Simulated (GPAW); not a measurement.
# H2 in line between two Ti chains: current against bias, fitted and tested on a withheld row

System: H2 in line between two Ti chains, 14 Ti and 2 H in the cell. Cell as run: a = 9.000, b = 9.000, c = 33.451 Å, angles 90.0, 90.0, 90.0°, 16 atoms. From the study “The basis that the transmission of H2 in line between two Ti chains needs”.

Method: GPAW LCAO, PAW setups; Landauer transmission from Green's functions with principal layers (ASE), zero bias; GPAW LCAO, PAW setups; Landauer transmission from Green's functions with principal layers (ASE), zero bias (GPAW 26.7.0). Settings shared by all rows: DZP basis, PBE, grid spacing 0.2 Å, smearing width 0.1 eV, energies (-3, 3, 0.075) eV, broadening 0.0001 eV, 1×1×3 SCF mesh, 10 k-points along the leads, period 11.5 Å, temperature 77 K. The geometry was built from estimated bond lengths and not relaxed, so the numbers describe this model structure. The run had no spin polarisation, so a magnetic state, which chains and small molecules with open shells often have, wasn't tested. The currents use the zero-bias T(E) throughout, which holds only while the bias is small against the distance to the nearest feature.

Current through one cell, from the zero-bias transmission. not self-consistent under bias; the bias window is split evenly.

Results; the value marked ? is withheld:

| bias (V) | current (μA) |
| --- | --- |
| 0.1 | 15.5 |
| 0.2 | 31.0 |
| 0.5 | 77.3 |
| 1 | 150.7 |
| 1.5 | ? |
| 2 | 269.4 |

Q: What current should the row at bias = 1.5 V hold? Fit a suitable law to the other rows.

**Law.** With a transmission fixed at zero bias and a window split evenly, the current is odd in the bias: the first term is the conductance and the next ones follow the change of the transmission across the window. In symbols, I = c1 V + c3 V³ + c5 V⁵, with current in μA.

**Fit.** Least squares on 5 rows gives c1 = 155.685, c3 = -4.8849 and c5 = -0.090353.

| bias (V) | computed | fit | computed − fit |
| --- | --- | --- | --- |
| 0.1 | 15.5 | 15.56 | -0.06 |
| 0.2 | 31.0 | 31.10 | -0.10 |
| 0.5 | 77.3 | 77.23 | 0.07 |
| 1 | 150.7 | 150.71 | -0.01 |
| 2 | 269.4 | 269.40 | 0.00 |

In this fit the linear term is a conductance of 2.01 G₀ (G₀ = 77.48 μS).

**Prediction.** At bias = 1.5 V the law predicts 216.35 μA. The computed value is 218.1 μA, 1.75 above the prediction (0.8 % of it). The row lies between fitted rows, so this is an interpolation. The miss is 28 times the rms residual of the fit, 0.06.

Measured cost: 4 min on 1 thread of Arm Neoverse V1, shared host (GPAW, transmission, PBE, LCAO, Ti7H, 16 atoms, k-mesh 1×1×3, basis dzp, transverse mesh 1×1).

[Hosts, paths, dates, database ids (printed as entryN), source tags and the programs' standing remarks are cut or masked in the printed files.]
